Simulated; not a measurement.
Entries from a set of simulations; values are calculated unless marked as measured.

```xyz
2
Lattice="2.459 0.000 0.000 -1.229 2.129 0.000 0.000 0.000 23.800" Properties=species:S:1:pos:R:3 subject="C monolayer: relaxing the cell for a phonon run" method="DFT PBEsol, scalar-relativistic, plane waves, PAW" program="unnamed code" settings_of_one_run="cutoff 420 eV, 21×21×1 k-mesh, Methfessel-Paxton occupations, smearing width 0.15 eV" cost="4 runs, 7.4 s in all on 8 threads of Arm Neoverse V1, shared host (the runs of this entry)" notes="Values taken over the cell’s volume include its vacuum. The program’s warnings: xc potential rough in thin density. The starting cell was built on a prototype and not taken from a measurement." space_group_after_relaxation_within_0p01_a="P6/mmm" lattice_constant_a="2.459 Å" lattice_constant_b="2.459 Å" area_per_atom="2.62 Å²"
C     0.000    1.420   10.000
C     1.229    0.710   10.000
```

[Logs are printed without paths, hosts, clocks, repeated set-up lines and the standing remarks that a program may print on its own settings, such as how far it seeks lower states.]

[Hosts, paths, dates, database ids (printed as entryN), source tags and the programs' standing remarks are cut or masked in the printed files.]
